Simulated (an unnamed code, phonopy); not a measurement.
Entries from a set of simulations; values are calculated unless marked as measured.

```xyz
3
Lattice="0.000 3.442 3.442 3.442 0.000 3.442 3.442 3.442 0.000" Properties=species:S:1:pos:R:3 pbc="T T T" subject="AgSb2 (hypothetical, Fm-3m): a volume series of phonon spectra" method="DFT PBE, scalar-relativistic, plane waves, PAW" program="unnamed code and phonopy 4.10.0" settings_of_one_run="cutoff 420 eV, 12×12×12 k-mesh, Methfessel-Paxton occupations, smearing width 0.15 eV, 2×2×2 q-mesh" cost="14 runs, 15 min in all on 4 threads of Arm Neoverse V2, shared host (the runs of this entry)" notes="The structure was built from a prototype and need not be the compound’s stable phase. The program’s warnings: eigensolver not converged. The fit leaves out the electrons’ free energy, which adds to C_P and to the expansion of a metal at high temperature." volume_expansion_coefficient_at_300_k="79.01 1e-6/K" isothermal_bulk_modulus_at_300_k="50.73 GPa" c_p_at_300_k="26.28 J/mol-atom/K" grueneisen_parameter_at_300_k="2.716" mean_mode_grueneisen_parameter_at_300_k="2.48"
Sb    1.721    1.721    1.721
Sb    5.162    5.162    5.162
Ag    0.000    0.000    0.000
```

[Logs are printed without paths, hosts, clocks, repeated set-up lines and the standing remarks that a program may print on its own settings, such as how far it seeks lower states.]

[Hosts, paths, dates, database ids (printed as entryN), source tags and the programs' standing remarks are cut or masked in the printed files.]

[A step with changed settings may run another functional than the one named; its input shows which.]
